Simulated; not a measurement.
# Puckered GeSe monolayer in a perpendicular field, part 2 of 2

What dipole does a perpendicular field induce in the puckered GeSe monolayer, and does the gap follow? A positive field points along +c.

Plane-wave DFT, PBE-D3(BJ), built-in PAW.

So far. Step 2 (Relaxing the slab): The lattice constant a goes from 4.260 to 4.247 Å.

## (3) Single point, field 0

A sawtooth potential applies the field, turning back in the middle of the vacuum. With the dipole correction the typed value is the field outside the slab. The induced dipole is small, so the SCF threshold is tight.

The cell differs from the one that the last finished run ended in (c 36.196 → 20.592 Å).

Input file input.yaml:

```yaml
crystal:
  lattice:
    - [4.2470482554, 0.0, 0.0]
    - [0.0, 3.9578648581, 0.0]
    - [0.0, 0.0, 20.5917802928]
  atoms:
    - { symbol: Ge, position: [0.0416623043, 0.0, 0.4410781888] }
    - { symbol: Se, position: [0.4583376957, 0.5, 0.4370676004] }
    - { symbol: Se, position: [0.9583376957, 0.0, 0.5629323996] }
    - { symbol: Ge, position: [0.5416623043, 0.5, 0.5589218112] }
kpoints:
  mp_grid: { grid: [10, 12, 1] }
  band_path:
    path:
      - [0, 0, 0]
      - [0.5, 0, 0]
      - [0.5, 0.5, 0]
      - [0, 0, 0]
      - [0, 0.5, 0]
      - [0.5, 0.5, 0]
    npoints: 16
hamiltonian:
  xc: pbe
  dispersion: d3bj
scf:
  occupations: { method: fermi_dirac, width: 0.02585 }
  convergence: { dr2_threshold: 1.0e-10 }
efield:
  axis: 3
  dipole_correction: true
  ramp_position: 0.97
  ramp_width: 0.06
  amplitude: 0
output:
  dos: { projected: true, e_range: [-6, 5] }
  write_potential: true
  write_density: true
  volumetric_format: npy
  elf: true
```

The run is started by

```
> dft run input.yaml --threads 2 --pin off --max-ram 3072MiB --backend cpu --events-out ev --progress --plain --runs-dir out
```

Numbers of over 12 decimals in the logs are rounded to 6 here.

The log of the run:

```text
[...]
Crystal: 4 atoms, lattice volume = 346.132 Å³
Basis set: ecut = 420 eV, 6751 PW (Γ)
Bands: 36, of which v1, the nominal top of the filled ones, is band 30 counted from 1 (29 counted from 0)
Symmetry: 2 space group operations
k-points: 42 of 120 (time reversal used)
[...]
SCF iter   1: F=—  HF=-19529.873511 eV  |F-HF|=—  |Δ(HF+E_count)|=         —  Δρ=1.25e-3  dr2=2.27e-2  ethr=1.77e-3  p=-0.000 e·Å  D=-2.69e-14 V/Å  ΔV_dip=0.00 eV  dr2_dipole=2.67e-9  V_vac-E_F(+/−)=4.29/4.29 eV  ⟨swp⟩=8.1  Hψ=6396  notcnv=0  defer=1
efield: sawtooth ramp at fractional position 0.9700 (set: `efield.ramp_position`, or a place that a band, a saddle search or an elastic batch's reference lends), width 0.0600; the density the first Hamiltonian is built on has a dipole p = -0.000 e·Å; the dipole correction subtracts the counter field D = -2.69e-14 V/Å, which shifts the + side's vacuum level by +0.00 eV against the − side's; the planar-averaged density in the ramp window peaks in size at 9.4e-6 e/Å³
[...]
SCF iter   2: F=—  HF=-19529.867027 eV  |F-HF|=—  |Δ(HF+E_count)|=   6.48e-3  Δρ=5.69e-4  dr2=2.90e-3  ethr=3.78e-5  p=-0.000 e·Å  D=-1.25e-5 V/Å  ΔV_dip=0.00 eV  dr2_dipole=2.06e-8  V_vac-E_F(+/−)=4.10/4.10 eV  ⟨swp⟩=2.5  Hψ=2387  notcnv=0  defer=68
[...]
SCF iter  11: F=-19529.867090 eV  HF=-19529.867090 eV  |F-HF|=5.82e-11  |Δ(HF+E_count)|=  8.73e-11  Δρ=5.58e-8  dr2=1.28e-11  ethr=1.00e-12  p=-0.000 e·Å  D=-3.16e-8 V/Å  ΔV_dip=0.00 eV  dr2_dipole=1.47e-13  V_vac-E_F(+/−)=3.93/3.93 eV  ⟨swp⟩=8.9  Hψ=4595  notcnv=0
SCF 1 converged in 11 iterations: F = -19529.867090 eV  dr2 = 1.28e-11
[...]
NSCF: frozen V_eff on 81 k-points
efield: sawtooth ramp at fractional position 0.9700 (kept from the solve that this one continues, or follows in the run), width 0.0600; the density the first Hamiltonian is built on has a dipole p = -0.000 e·Å; the dipole correction subtracts the counter field D = -3.16e-8 V/Å, which shifts the + side's vacuum level by +0.00 eV against the − side's; the planar-averaged density in the ramp window peaks in size at 9.7e-6 e/Å³
WARN: The output density's exchange-correlation potential varies sharply where the density is thin. Do not read a vacuum level from v_tot or v_xc, or from such a field of the output density. On a cell that repeats whose density bears no net charge and no dipole along the vacuum's axis use v_es (v_loc + v_h of the components); under efield.dipole_correction with no amplitude use v_es + v_field, which holds any externa [...]
SCF converged after 11 iterations
Free energy (F): -19529.867090 eV
[...]
Internal energy: -19529.867090 eV  (E = F + TS)
E sigma→0 (E₀):  -19529.867090 eV
Fermi energy:    -0.431398 eV
Dipole field:    D = 0.000000 V/Å  (p = 0.000001 e·Å, saw-weighted, corrected)
Work function:   Φ+ = 3.9272 eV   Φ− = 3.9272 eV
Levels:          The Fermi level and band energies are counted from a zero that moves with the ramp; work functions are not
[...]
--- Band table (eV; the first three rows and the last of 42) ---
  k-point 0: bands = [... 26 lower, -4.2728, -2.9001, -2.8711, -1.7696, 0.5563, 1.7946, 2.4807, 3.0350, ... 2 higher]
  k-point 1: bands = [... 26 lower, -4.2154, -3.0065, -2.6399, -1.7883, 0.5644, 2.0068, 2.3681, 2.8147, ... 2 higher]
  k-point 2: bands = [... 26 lower, -4.0547, -3.0021, -2.3145, -1.8628, 0.6072, 1.8153, 2.2567, 2.4221, ... 2 higher]
  k-point 41: bands = [... 26 lower, -4.7549, -4.7549, -2.8704, -2.8704, 2.1664, 2.1664, 4.0738, 4.0738, ... 2 higher]
```

The job ended after 32 s (2 threads of AMD EPYC 7R13 (Zen 3), shared host; peak memory 1 GiB).

Numbers from this step:

```yaml
gap_on_the_k_mesh: 1.114 eV
dipole_along_the_normal: 6.91e-7 e·Å
gap_along_the_path: 1.118 eV
smallest_direct_gap_along_the_path: 1.134 eV
ionisation_energy_upper_face: 4.484 eV
electron_affinity_upper_face: 3.366 eV
gap_the_smaller_of_path_and_mesh: 1.114 eV
```

Running mean over a fixed 2.7 Å (it still follows the layers) of the planar mean; the ramp of the sawtooth is left out. Table of electron's electrostatic potential energy less the Fermi level by z:

| z (Å) | electron's electrostatic potential energy less the Fermi level (eV) |
| --- | --- |
| 3.0 | 3.93 |
| 3.5 | 3.93 |
| 4.0 | 3.93 |
| 4.5 | 3.93 |
| 5.0 | 3.92 |
| 5.5 | 3.92 |
| 6.0 | 3.88 |
| 6.5 | 3.71 |
| 7.0 | 2.97 |
| 7.5 | 1.13 |
| 8.0 | -1.14 |
| 8.5 | -2.83 |
| 9.0 | -3.44 |
| 9.5 | -3.92 |
| 10.0 | -4.49 |
| 10.5 | -4.54 |
| 11.0 | -4.05 |
| 11.5 | -3.51 |
| 12.0 | -3.01 |
| 12.5 | -1.52 |
| 13.0 | 0.720 |
| 13.5 | 2.69 |
| 14.0 | 3.64 |
| 14.5 | 3.86 |
| 15.0 | 3.91 |
| 15.5 | 3.92 |
| 16.0 | 3.93 |
| 16.5 | 3.93 |
| 17.0 | 3.93 |
| 17.5 | 3.93 |

The density of states has structure finer than the step of the table below, so its rows give means over 0.25 eV, whole bins alone (the curve runs from -6 to 2.24 eV). Peaks (eV: height): -4.480: 3.98, -4.150: 5.30, -2.640: 5.59, -2.440: 6.00, -1.400: 5.98, 1.110: 6.96, 1.770: 4.06.

Density of states against energy, zero at the Fermi level of the run, which the smearing sets inside the gap; means over each step:

| energy (eV) | density of states (states/eV a cell) |
| --- | --- |
| -5.75 | 0 |
| -5.50 | 1.11 |
| -5.25 | 1.11 |
| -5.00 | 1.10 |
| -4.75 | 1.17 |
| -4.50 | 2.29 |
| -4.25 | 3.75 |
| -4.00 | 3.91 |
| -3.75 | 3.14 |
| -3.50 | 2.85 |
| -3.25 | 2.50 |
| -3.00 | 3.11 |
| -2.75 | 3.61 |
| -2.50 | 4.18 |
| -2.25 | 1.72 |
| -2.00 | 1.42 |
| -1.75 | 2.22 |
| -1.50 | 4.67 |
| -1.25 | 2.66 |
| -1.00 | 1.06 |
| -0.75 | 0.317 |
| -0.50 | 0.0178 |
| -0.25 | 0 |
| 0.00 | 0 |
| 0.25 | 0 |
| 0.50 | 0.0269 |
| 0.75 | 0.775 |
| 1.00 | 4.10 |
| 1.25 | 2.94 |
| 1.50 | 2.56 |
| 1.75 | 3.37 |
| 2.00 | 3.26 |

Projected DOS per atom over height of the atomic layer and energy from the Fermi level. Layers: GeSe GeSe from below.

Values in states/eV, 22 rows by 2 columns, each cell a mean:
```
0.76 0.76
0.73 0.73
0.67 0.67
0.75 0.75
0.05 0.05
0.00 0.00
0.00 0.00
0.02 0.02
0.20 0.20
0.82 0.82
0.75 0.75
0.36 0.36
0.79 0.79
0.88 0.88
0.66 0.66
0.72 0.72
0.91 0.91
0.87 0.87
0.37 0.37
0.27 0.27
0.27 0.27
0.00 0.00
```
Columns: height of the atomic layer (Å) from 9.04 to 11.6; rows upwards: energy from the Fermi level (eV) from -5.96 to 2.23.

The electronic bands at the labelled points (eV, zero at the Fermi level of the run, which the smearing sets inside the gap):

| point | band 27 | band 28 | band 29 | band 30 | band 31 | band 32 | band 33 | band 34 |
| --- | --- | --- | --- | --- | --- | --- | --- | --- |
| Γ | -3.84 | -2.47 | -2.44 | -1.34 | 0.99 | 2.23 | 2.91 | 3.47 |
| halfway | -3.19 | -2.28 | -1.74 | -1.27 | 1.19 | 1.51 | 2.17 | 2.49 |
| X | -2.55 | -2.55 | -1.02 | -1.02 | 1.01 | 1.01 | 1.67 | 1.67 |
| halfway | -3.37 | -3.37 | -2.07 | -2.07 | 2.32 | 2.32 | 2.95 | 2.95 |
| S | -4.32 | -4.32 | -2.44 | -2.44 | 2.60 | 2.60 | 4.51 | 4.51 |
| halfway | -3.56 | -2.52 | -1.99 | -1.08 | 1.04 | 1.64 | 1.91 | 3.53 |
| Γ | -3.84 | -2.47 | -2.44 | -1.34 | 0.99 | 2.23 | 2.91 | 3.47 |
| halfway | -3.39 | -2.50 | -1.58 | -1.52 | 1.16 | 1.47 | 2.02 | 2.75 |
| Y | -2.74 | -2.74 | -1.42 | -1.42 | 0.86 | 0.86 | 1.26 | 1.26 |
| halfway | -3.53 | -3.53 | -2.23 | -2.23 | 2.18 | 2.18 | 2.78 | 2.78 |
| S | -4.32 | -4.32 | -2.44 | -2.44 | 2.60 | 2.60 | 4.51 | 4.51 |

Valence density in the ca plane at fractional y = 0.000, with atoms of Ge and Se within 0.2 Å of it. It is the smooth field of the valence electrons, not physical close to the nuclei.

Ten steps, logarithmic in the rise over the least value, from '0' (0 e/Å³) to '9' (42 e/Å³), each cell a mean:
```
00000000000000000000246421137973100000000000
00000000000000000000112110124642100000000000
00000000000000000000000000011211000000000000
00000000000000000000000000000100000000000000
00000000000000000000000000000000000000000000
00000000000000000000000000000000000000000000
00000000000000000000000000000000000000000000
00000000000000000000001000000000000000000000
00000000000000000000123210011110000000000000
00000000000000000000268621123431000000000000
00000000000000000001379731137862100000000000
```
Columns run along c (16.0 Å, from fractional 0.05 to 0.83 of the cell), rows up along a (4.2 Å). Atoms in or near the plane, at fractional coordinates: Ge at (0.44, 0.04), Se at (0.56, 0.96).

ELF in the ca plane at fractional y = 0.000, with atoms of Ge and Se within 0.2 Å of it. It is the smooth field of the valence electrons, not physical close to the nuclei.

Ten even steps from '0' (0.00) to '9' (0.85), each cell a mean:
```
00000000000000003799631246884269985210000000
00000000000000001479865545787689864100000000
00000000000000000124665422578888642000000000
00000000000000000000111100256664210000000000
00000000000000000000000000012221000000000000
00000000000000000000000000000000000000000000
00000000000000000000112110001110000000000000
00000000000000000012333321235554210000000000
00000000000000000145543333578998742000000000
00000000000000001477510135788899974200000000
00000000000000003798510036885479985210000000
```
Columns run along c (16.0 Å, from fractional 0.05 to 0.83 of the cell), rows up along a (4.2 Å). Atoms in or near the plane, at fractional coordinates: Ge at (0.44, 0.04), Se at (0.56, 0.96).

Electrostatic potential energy in the ca plane at fractional y = 0.000, with atoms of Ge and Se within 0.2 Å of it. With pseudopotentials it is smooth inside the atoms' cores, unlike the true potential.

Values in eV, 6 rows by 16 columns, each cell a mean:
```
  3   3   3   3   3   3   2 -12 -19  -8 -14 -12   3   4   4   3
  3   3   3   3   3   3   3   1  -1   0 -10  -3   3   3   3   3
  3   3   3   3   4   4   3   3   3   3   2   2   3   3   3   3
  3   3   3   3   3   3   3   1   0   2   2   3   3   3   3   3
  3   3   3   3   3   3   2  -9 -15  -1  -5   0   3   4   4   3
  3   3   3   3   3   3   2 -18 -23  -9 -16 -11   3   4   4   3
```
Columns run along c (16.0 Å, from fractional 0.05 to 0.83 of the cell; values clipped at the 3rd and 97th percentile), rows up along a (4.2 Å). Atoms in or near the plane, at fractional coordinates: Ge at (0.44, 0.04), Se at (0.56, 0.96).

The gap is 1.11 eV, with the valence edge 4.48 eV and the conduction edge 3.37 eV under the upper vacuum level.

## (4) Atoms held, field 0.1 V/Å

Changes to input.yaml since step 3:

```diff
@@ -32,5 +32,4 @@
   ramp_width: 0.06
-  amplitude: 0
+  amplitude: 0.1
 output:
-  dos: { projected: true, e_range: [-6, 5] }
   write_potential: true
@@ -38,2 +37 @@
   volumetric_format: npy
-  elf: true
```

The log of the run:

```text
[...]
Crystal: 4 atoms, lattice volume = 346.132 Å³
Basis set: ecut = 420 eV, 6751 PW (Γ)
Bands: 36, of which v1, the nominal top of the filled ones, is band 30 counted from 1 (29 counted from 0)
Symmetry: 2 space group operations
k-points: 42 of 120 (time reversal used)
[...]
k-point 0: bands = [... 26 lower, -4.2734, -2.9005, -2.8715, -1.7701, 0.5542, 1.7941, 2.4797, 2.9152, ... 2 higher]
  k-point 1: bands = [... 26 lower, -4.2159, -3.0069, -2.6404, -1.7888, 0.5623, 2.0062, 2.3675, 2.8134, ... 2 higher]
  k-point 2: bands = [... 26 lower, -4.0552, -3.0025, -2.3150, -1.8633, 0.6054, 1.8148, 2.2562, 2.4215, ... 2 higher]
  k-point 41: bands = [... 26 lower, -4.7561, -4.7546, -2.8728, -2.8690, 2.1595, 2.1720, 4.0674, 4.0775, ... 2 higher]
[key lines of the parts left out:]
SCF converged after 11 iterations
Free energy (F): -19529.869452 eV
Fermi energy:    -0.431918 eV
Dipole field:    D = 0.024701 V/Å  (p = 0.047249 e·Å, saw-weighted, corrected)
```

Run time: 33 s. Hardware: 2 threads; peak memory 0.92 GiB.

The dipole is 0.0472 e·Å, and the gap 1.113 eV.

## (5) Single point, field -0.1 V/Å

Changes to input.yaml since step 4:

```diff
@@ -32,3 +32,3 @@
   ramp_width: 0.06
-  amplitude: 0.1
+  amplitude: -0.1
 output:
```

The log of the run:

```text
[...]
Crystal: 4 atoms, lattice volume = 346.132 Å³
Basis set: ecut = 420 eV, 6751 PW (Γ)
Bands: 36, of which v1, the nominal top of the filled ones, is band 30 counted from 1 (29 counted from 0)
Symmetry: 2 space group operations
k-points: 42 of 120 (time reversal used)
[...]
k-point 0: bands = [... 26 lower, -4.2734, -2.9005, -2.8715, -1.7701, 0.5542, 1.7941, 2.4797, 2.9147, ... 2 higher]
  k-point 1: bands = [... 26 lower, -4.2159, -3.0069, -2.6404, -1.7888, 0.5623, 2.0062, 2.3675, 2.8134, ... 2 higher]
  k-point 2: bands = [... 26 lower, -4.0552, -3.0025, -2.3150, -1.8633, 0.6054, 1.8148, 2.2562, 2.4215, ... 2 higher]
  k-point 41: bands = [... 26 lower, -4.7561, -4.7546, -2.8728, -2.8690, 2.1595, 2.1720, 4.0674, 4.0776, ... 2 higher]
[key lines of the parts left out:]
SCF converged after 11 iterations
Free energy (F): -19529.869452 eV
Fermi energy:    -0.431917 eV
Dipole field:    D = -0.024701 V/Å  (p = -0.047249 e·Å, saw-weighted, corrected)
```

Run time: 34 s. Hardware: 2 threads; peak memory 0.91 GiB; 66 s of CPU time.

The dipole is -0.0472 e·Å, and the gap 1.113 eV.

## (6) Response, atoms held

This step: plane-wave DFT, PBE-D3(BJ), built-in PAW; response to a field along the normal, atoms held.

The dipoles give the slope, and the difference of two potentials shows where the field is screened.

Numbers from this step:

* equivalent conductor thickness p/(ε₀AE): 5.086 Å
* distance between the outer atoms: 2.592 Å

Dipole of the cell against applied field:

| applied field (V/Å) | dipole of the cell (e·Å) |
| --- | --- |
| -0.1000 | -0.0472 |
| 0.0000 | 6.9e-7 |
| 0.1000 | 0.0472 |

Local field over the applied field, running mean. From the potentials at -0.1 and 0.1 V/Å; running mean over 2.5 Å. The local field over applied field by z:

| z (Å) | local field over applied field |
| --- | --- |
| 4.5 | 0.998 |
| 5.0 | 0.995 |
| 5.5 | 0.985 |
| 6.0 | 0.960 |
| 6.5 | 0.896 |
| 7.0 | 0.768 |
| 7.5 | 0.584 |
| 8.0 | 0.399 |
| 8.5 | 0.235 |
| 9.0 | 0.105 |
| 9.5 | 0.0401 |
| 10.0 | 0.0365 |
| 10.5 | 0.0378 |
| 11.0 | 0.0357 |
| 11.5 | 0.0879 |
| 12.0 | 0.208 |
| 12.5 | 0.367 |
| 13.0 | 0.549 |
| 13.5 | 0.737 |
| 14.0 | 0.878 |
| 14.5 | 0.951 |
| 15.0 | 0.982 |
| 15.5 | 0.994 |
| 16.0 | 0.998 |
| 16.5 | 0.999 |

Electrons, planar mean, per unit field. The induced electron density by z:

| z (Å) | induced electron density (e/Å³ per V/Å) |
| --- | --- |
| 4.5 | 6.8e-6 |
| 5.0 | 2.1e-5 |
| 5.5 | 6.5e-5 |
| 6.0 | 1.9e-4 |
| 6.5 | 5.2e-4 |
| 7.0 | 0.00133 |
| 7.5 | 0.00293 |
| 8.0 | 0.00422 |
| 8.5 | 0.00179 |
| 9.0 | -5.4e-4 |
| 9.5 | 1.0e-5 |
| 10.0 | 3.5e-4 |
| 10.5 | -2.6e-4 |
| 11.0 | -1.9e-4 |
| 11.5 | 5.4e-4 |
| 12.0 | -0.00108 |
| 12.5 | -0.00409 |
| 13.0 | -0.00327 |
| 13.5 | -0.00157 |
| 14.0 | -6.2e-4 |
| 14.5 | -2.3e-4 |
| 15.0 | -7.9e-5 |
| 15.5 | -2.6e-5 |
| 16.0 | -8.4e-6 |
| 16.5 | -2.6e-6 |

The smaller of the gaps on the path and on the k-mesh, counted as 0 under 0.03 eV. The gap stays at 1.11 eV for applied field from -0.1 to 0.1 V/Å.

By hand: between -0.1 and 0.1 V/Å the dipole changes by 0.09450 e·Å, a slope of 0.4725 e·Å²/V. A perfect conductor of thickness t has p = ε₀AEt, so t = 180.95 × 0.4725 / 16.809 = 5.09 Å (e/ε₀ = 180.95 V·Å, A in Å²).

The induced dipole is that of a conductor 5.09 Å thick.

## (7) What came out

| Quantity | Value |
| --- | --- |
| gap without field | 1.11 eV |
| ionisation energy, upper face | 4.48 eV |
| electron affinity, upper face | 3.37 eV |
| equivalent conductor thickness, atoms held | 5.09 Å |

What this shows: The induced dipole equals that of a perfect conductor 5.09 Å thick, while the outer atoms lie 2.59 Å apart; an out-of-plane ε follows only once a thickness t is chosen, by 1 − 1/ε = 5.09 Å / t. The gap stays within 0.01 eV of 1.11 eV over the fields run, up to 0.1 V/Å in size. Semilocal functionals give gaps that are too small, and excitons are not included. Spin-orbit coupling is left out.

[Logs are printed without paths, hosts, clocks, repeated set-up lines and the standing remarks that a program may print on its own settings, such as how far it seeks lower states.]

[Hosts, paths, dates, database ids (printed as entryN), source tags and the programs' standing remarks are cut or masked in the printed files.]

[Maps of the electrostatic potential energy from the program leave out the sawtooth potential of an applied field or a dipole correction, so their vacuum need not be flat; planar profiles and work functions include it.]

[The density of states shown here was stored with 400 of the rows of the run's finer table, so its peaks can read low, often by over a quarter, or be missed, and its means over a window can be off by a tenth or more.]
